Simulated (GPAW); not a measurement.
## Near-edge structure at the O K edge of MnPbO3 (Pm-3m)

What does one-electron theory with a core hole give for the O K edge of MnPbO3 (Pm-3m)?

Program: GPAW 26.7.0. Level of theory: X-ray absorption from dipole matrix elements to empty bands, plane-wave PAW LDA, without spin-orbit coupling. Results are calculated unless marked as measured.

### 1. The starting structure

The structure is cubic, space group Pm-3m (No. 221). Conventional cell: a = 3.915 Å, b = 3.915 Å, c = 3.915 Å, α = 90.00°, β = 90.00°, γ = 90.00°. Nearest to Pb lie 12 O at 2.77 Å. Mn has 6 O at 1.96 Å nearest. Nearest to O lie 2 Mn at 1.96 Å and 4 Pb at 2.77 Å. Farther neighbours and most contacts between anions are not listed.

Coordinates:

```xyz
10
Lattice="3.9146 3.9146 0.0000 0.0000 3.9146 3.9146 3.9146 0.0000 3.9146" Properties=species:S:1:pos:R:3 pbc="T T T"
Pb    0.0000    0.0000    0.0000
Pb    3.9146    3.9146    3.9146
Mn    1.9573    1.9573    1.9573
Mn    5.8719    5.8719    5.8719
O     1.9573    1.9573    0.0000
O     1.9573    1.9573    3.9146
O     1.9573    0.0000    1.9573
O     1.9573    3.9146    1.9573
O     0.0000    1.9573    1.9573
O     3.9146    1.9573    1.9573
```

### 2. Ground state of the crystal

The ground state comes first: it tells whether the system has a gap, which decides how the excited electron is treated.

File scf.py:

```python
import numpy as np
from ase import Atoms
from ase.parallel import parprint, paropen
from gpaw import GPAW, PW, FermiDirac, Mixer, MixerDif, setup_paths
from gpaw.test import gen
setup_paths.insert(0, '.')
gen('O', name='nch1s', xcname='LDA', corehole=(1, 0, 0), write_xml=True)
from gpaw.mpi import world
world.barrier()

atoms = Atoms('Pb2Mn2O6',
    cell=[[3.914633, 3.914633, 0],
     [0, 3.914633, 3.914633],
     [3.914633, 0, 3.914633]],
    scaled_positions=[[0, 0, 0],
     [0.5, 0.5, 0.5],
     [0.25, 0.25, 0.25],
     [0.75, 0.75, 0.75],
     [0.5, 0, 0],
     [0, 0.5, 0.5],
     [0, 0, 0.5],
     [0.5, 0.5, 0],
     [0, 0.5, 0],
     [0.5, 0, 0.5]],
    magmoms=[0.0, 0.0, 4.0, -4.0, 0.0, 0.0, 0.0, 0.0, 0.0, 0.0],
    pbc=True)
atoms.calc = calc = GPAW(legacy_gpaw=True, mode=PW(500), xc='LDA', setups={4: 'nch1s'},
    kpts={'size': (5, 5, 5), 'gamma': True}, occupations=FermiDirac(0.05),
    charge=0, mixer=MixerDif(0.05, 8, 50), maxiter=150,
    convergence={'density': 0.0001}, txt='scf.txt')
energy = atoms.get_potential_energy() + calc.get_reference_energy()
ef = calc.get_fermi_level()
out = dict(energy=energy, fermi=ef, forces=atoms.get_forces().tolist(), magmoms=atoms.get_magnetic_moments().tolist())
parprint(f'all-electron energy {energy:.4f} eV, Fermi level {ef:.4f} eV')
ev = np.array([[calc.get_eigenvalues(k, s) for k in range(len(calc.get_ibz_k_points()))] for s in range(calc.get_number_of_spins())])
out['homo'], out['lumo'], out['counts'] = ev[ev < ef].max(), ev[ev > ef].min(), sorted(set((ev < ef).sum((0, 2)).tolist()))
out['filled'] = (ev[:, 0] < ef).sum(1).tolist()
import json
with paropen('out.json', 'w') as f:
    json.dump(out, f)
```

Run with:

```console
$ OMP_NUM_THREADS=1 mpirun -n 4 gpaw python scf.py
```

Numbers of over 12 decimals in the logs are rounded to 6 here.

What it wrote:

```text
Input parameters:
  convergence: {density: 0.0001}
  kpts: {gamma: True,
         size: (5, 5, 5)}
  maxiter: 150
  mixer: {backend: pulay,
          beta: 0.05,
          method: difference,
          nmaxold: 8,
          weight: 50}
  mode: {ecut: 500.0,
         name: pw}
  occupations: {fixmagmom: False,
                name: fermi-dirac,
                width: 0.05}
  setups: {4: nch1s}

Initialize ...

[... PAW data sets ...]

Reference energy: -1209020.259620  # eV

Spin-polarized calculation.
Initial magnetic moment: 0.000000

[... convergence settings ...]
Symmetries present (total): 4
  [... symmetry matrices ...]

125 k-points: 5 x 5 x 5 Monkhorst-Pack grid
27 k-points in the irreducible part of the Brillouin zone
       k-points in crystal coordinates                weights
   0:     0.00000000    0.00000000    0.00000000          1/125
   1:     0.00000000    0.20000000   -0.20000000          2/125
   2:     0.00000000    0.20000000    0.00000000          4/125
   3:     0.00000000    0.20000000    0.20000000          2/125
   4:     0.00000000    0.40000000   -0.40000000          2/125
   5:     0.00000000    0.40000000   -0.20000000          4/125
   6:     0.00000000    0.40000000    0.00000000          4/125
   7:     0.00000000    0.40000000    0.20000000          4/125
   8:     0.00000000    0.40000000    0.40000000          2/125
   9:     0.20000000   -0.40000000   -0.40000000          2/125
          ...
  26:     0.40000000    0.40000000    0.40000000          4/125

Wave functions: Plane wave expansion
  Cutoff energy: 500.000 eV
  Number of coefficients (min, max): 3018, 3071
  Pulay-stress correction: 0.000000 eV/Ang^3 (de/decut=0.000000)
  Using FFTW library
  Wavefunction extrapolation:
    Improved wavefunction reuse through dual PAW basis

Occupation numbers: Fermi-Dirac:
  width: 0.0500  # eV

Eigensolver
   Davidson(niter=2)

Densities:
  Coarse grid: 30*30*30 grid
  Fine grid: 60*60*60 grid
  Total Charge: 0.000000

Density mixing:
  Method: difference
  Backend: pulay
  Linear mixing parameter: 0.05
  old densities: 8
  Width of damping distribution: 1.1
  Damping of long wavelength oscillations: 50

[... Hamiltonian set-up ...]
Number of atoms: 10
Number of atomic orbitals: 68
Number of bands in calculation: 61
Number of valence electrons: 94
Bands to converge: occupied

... initialized

Initializing position-dependent things.

Density initialized from atomic densities
Creating initial wave functions:
  61 bands from LCAO basis set

                         Mn

                   Pb
             O

              O
        O    Mn   O
            O
             O
       Pb

Atomic positions and initial magnetic moments

Positions:
   0 Pb     0.000000    0.000000    0.000000    ( 0.0000,  0.0000,  0.0000)
   1 Pb     3.914633    3.914633    3.914633    ( 0.0000,  0.0000,  0.0000)
   2 Mn     1.957316    1.957316    1.957316    ( 0.0000,  0.0000,  4.0000)
   3 Mn     5.871949    5.871949    5.871949    ( 0.0000,  0.0000, -4.0000)
   4 O      1.957316    1.957316    0.000000    ( 0.0000,  0.0000,  0.0000)
   5 O      1.957316    1.957316    3.914633    ( 0.0000,  0.0000,  0.0000)
   6 O      1.957316    0.000000    1.957316    ( 0.0000,  0.0000,  0.0000)
   7 O      1.957316    3.914633    1.957316    ( 0.0000,  0.0000,  0.0000)
   8 O      0.000000    1.957316    1.957316    ( 0.0000,  0.0000,  0.0000)
   9 O      3.914633    1.957316    1.957316    ( 0.0000,  0.0000,  0.0000)

Unit cell:
           periodic     x           y           z      points  spacing
  1. axis:    yes    3.914633    3.914633    0.000000    30     0.1507
  2. axis:    yes    0.000000    3.914633    3.914633    30     0.1507
  3. axis:    yes    3.914633    0.000000    3.914633    30     0.1507

  Lengths:   5.536127   5.536127   5.536127
  Angles:   60.000000  60.000000  60.000000

[...]
iter:  11   -77.305597   -2.51  -2.03    -0.0000
iter:  12   -77.255717   -2.82  -2.32    +0.0000
iter:  13   -77.255098   -3.98  -2.77    +0.0000
iter:  14   -77.268860c  -3.63  -2.92    +0.0000
iter:  15   -77.261473c  -3.93  -2.78    +0.0000
iter:  16   -77.267739c  -3.45  -2.94    -0.0000
iter:  17   -77.261599c  -4.93  -2.61    -0.0000
iter:  18   -77.261864c  -4.89  -2.79    +0.0000
iter:  19   -77.260632c  -5.34  -2.72    +0.0000
iter:  20   -77.259593c  -5.36  -2.83    +0.0000
[...]
iter:  24   -77.258953c  -6.04  -3.84    +0.0000
iter:  25   -77.258936c  -6.35  -3.75    +0.0000
iter:  26   -77.258830c  -6.26  -3.84    -0.0000
iter:  27   -77.258809c  -7.11  -4.21c   -0.0000
iter:  28   -77.258790c  -6.79  -4.36c   -0.0000
iter:  29   -77.258789c  -7.55c -4.45c   +0.0000

Converged after 29 iterations.

Dipole moment: (0.000000, 0.000000, 0.000000) |e|*Ang

Total magnetic moment: (0.000000, 0.000000, 0.000000)
Local magnetic moments:
   0 Pb ( 0.000000,  0.000000,  0.000000)
   1 Pb ( 0.000000,  0.000000,  0.000000)
   2 Mn ( 0.000000,  0.000000,  2.461195)
   3 Mn ( 0.000000,  0.000000, -2.461195)
   4 O  ( 0.000000,  0.000000,  0.000000)
   5 O  ( 0.000000,  0.000000,  0.000000)
   6 O  ( 0.000000,  0.000000,  0.000000)
   7 O  ( 0.000000,  0.000000,  0.000000)
   8 O  ( 0.000000,  0.000000,  0.000000)
   9 O  ( 0.000000,  0.000000,  0.000000)

Energy contributions relative to reference atoms: (reference = -1209020.259620)

Kinetic:        +20.049523
Potential:      -27.728359
External:        +0.000000
XC:             -69.696109
Entropy (-ST):   -0.018226
Local:           +0.125268
SIC:             +0.000000
--------------------------
Free energy:    -77.267902
Extrapolated:   -77.258789

Spin contamination: 2.696488 electrons
Showing only first 2 kpts
                      Up                     Down
 Kpt  Band  Eigenvalues  Occupancy  Eigenvalues  Occupancy
  0    45      5.93221    1.00000      5.93221    1.00000
  0    46      5.93221    1.00000      5.93221    1.00000
  0    47      6.60829    0.33351      6.60829    0.33351
  0    48      6.60829    0.33351      6.60829    0.33351

  1    45      5.81038    1.00000      5.81038    1.00000
  1    46      5.88145    1.00000      5.88145    1.00000
  1    47      7.11422    0.00002      7.11422    0.00002
  1    48      7.72838    0.00000      7.72838    0.00000

Fermi level: 6.57367

Gap: 0.088 eV
Transition (v -> c):
  (s=1, k=23, n=46, [0.40, 0.40, -0.20]) -> (s=0, k=8, n=47, [0.00, 0.40, 0.40])
Direct/indirect transitions are different
Direct gap: 0.391 eV
Transition at: (s=1->0, k=8, n=46, [0.00, 0.40, 0.40])

Forces in eV/Ang:
  0 Pb    0.00000    0.00000   -0.00000
  1 Pb    0.00000    0.00000    0.00000
  2 Mn    0.00000    0.00000    0.00000
  3 Mn    0.00000    0.00000   -0.00000
  4 O     0.00000    0.00000    0.00000
  5 O     0.00000    0.00000   -0.00000
  6 O    -0.00000    0.00000   -0.00000
  7 O     0.00000   -0.00000   -0.00000
  8 O     0.00000   -0.00000   -0.00000
  9 O    -0.00000    0.00000   -0.00000
Scalar-relativistic atomic LDA calculation for O (Oxygen, Z=8)
Core hole in 1s state (1s occupation: 2.0)
300 radial gridpoints.
|------------------------------------------------|
|------------------------------------------------|
[... the atom generator's iteration count ...]

Energy contributions:
-------------------------
Kinetic:      +74.266897
XC:            -7.772280
Potential:   -141.018865
-------------------------
Total:        -74.524248

state      eigenvalue         ekin         rmax
-----------------------------------------------
1s^2.0 :   -18.772897    28.821965        0.130
2s^2.0 :    -0.872866     3.204810        0.874
2p^4.0 :    -0.337925     2.553337        0.813
-----------------------------------------------
(units: Bohr and Hartree)

Generating PAW setup
Kinetic energy of the core from tauc = 57.689706
Cutoffs:
rc(s)=1.300
rc(p)=1.130
rc(d)=1.170
rc(vbar)=1.300
rc(comp)=1.260
rc(nct)=1.300

Kinetic energy of the core states: 57.643930
Charge: 0.0
Core electrons: 2.0
Valence electrons: 6.0
Pseudo-core charge: 0.000776
Shape function alpha=6.299
Pseudo-electron charge 5.666261
state    eigenvalue         norm
--------------------------------
2s(2) :    -0.872866     1.079797
*s    :     0.127134
2p(4) :    -0.337925     0.876472
*p    :     0.662075
*d    :     0.000000
--------------------------------

Diagonalizing with gridspacing h=0.050

state   all-electron     PAW
-------------------------------
2s:      -0.872866    -0.873954
2p:      -0.337925    -0.341740
*d:                    0.050276
*f:                    0.077289
-------------------------------
all-electron energy -1209097.5184 eV, Fermi level 6.5737 eV
```

It took 2 min on 4 MPI ranks of Arm Neoverse V2, shared host; peak memory 0.41 GiB.

The mesh shows a gap of only 0.09 eV, so the system is treated as a metal and the core electron is put at the Fermi level (neutral cell).

Site moments (μB): 0.00, 0.00, 2.46, -2.46, 0.00, 0.00, 0.00, 0.00, 0.00, 0.00.

### 3. Reference energy of the cell

The photon energy needs a difference of total energies, so the cell and mesh of the coming hole run are first run without a hole.

Edit scf.py of step 2 so:

```diff
@@ -27,3 +27,3 @@
 atoms.calc = calc = GPAW(legacy_gpaw=True, mode=PW(500), xc='LDA', setups={4: 'nch1s'},
-    kpts={'size': (5, 5, 5), 'gamma': True}, occupations=FermiDirac(0.05),
+    kpts={'size': (4, 4, 4), 'gamma': True}, occupations=FermiDirac(0.1),
     charge=0, mixer=MixerDif(0.05, 8, 50), maxiter=150,
```

What it wrote:

```text
Input parameters:
  convergence: {density: 0.0001}
  kpts: {gamma: True,
         size: (4, 4, 4)}
  maxiter: 150
  mixer: {backend: pulay,
          beta: 0.05,
          method: difference,
          nmaxold: 8,
          weight: 50}
  mode: {ecut: 500.0,
         name: pw}
  occupations: {fixmagmom: False,
                name: fermi-dirac,
                width: 0.1}
  setups: {4: nch1s}

Initialize ...

[...]
2s(2) :    -0.872866     1.079797
*s    :     0.127134
2p(4) :    -0.337925     0.876472
*p    :     0.662075
*d    :     0.000000
--------------------------------

Diagonalizing with gridspacing h=0.050

state   all-electron     PAW
-------------------------------
2s:      -0.872866    -0.873954
2p:      -0.337925    -0.341740
*d:                    0.050276
*f:                    0.077289
-------------------------------
all-electron energy -1209097.5190 eV, Fermi level 6.6401 eV
[key lines of the parts left out:]
Converged after 44 iterations.
Dipole moment: (-0.000000, -0.000000, -0.000000) |e|*Ang
Free energy:    -77.300156
Fermi level: 6.64006
```

It took 2.1 min on 4 MPI ranks; peak memory 0.4 GiB; 8.5 min of CPU time.

Reference energy: -1209097.519 eV with the cores included.

(Continued in part 2 of 2.)

[Banner, clock and machine lines of the logs are left out without a mark of their own.]

[Logs are printed without paths, hosts, clocks, repeated set-up lines and the standing remarks that a program may print on its own settings, such as how far it seeks lower states.]

[Hosts, paths, dates, database ids (printed as entryN), source tags and the programs' standing remarks are cut or masked in the printed files.]

[Lists of maxima count a maximum above −3 eV only where it reaches 4 % of the highest in the window and stands out from its surroundings by 2 % of it (1.5 % where it reaches 55 %); shoulders and weaker maxima are passed over, and of the rest the first, up to two pre-edge ones and the few strongest are named.]
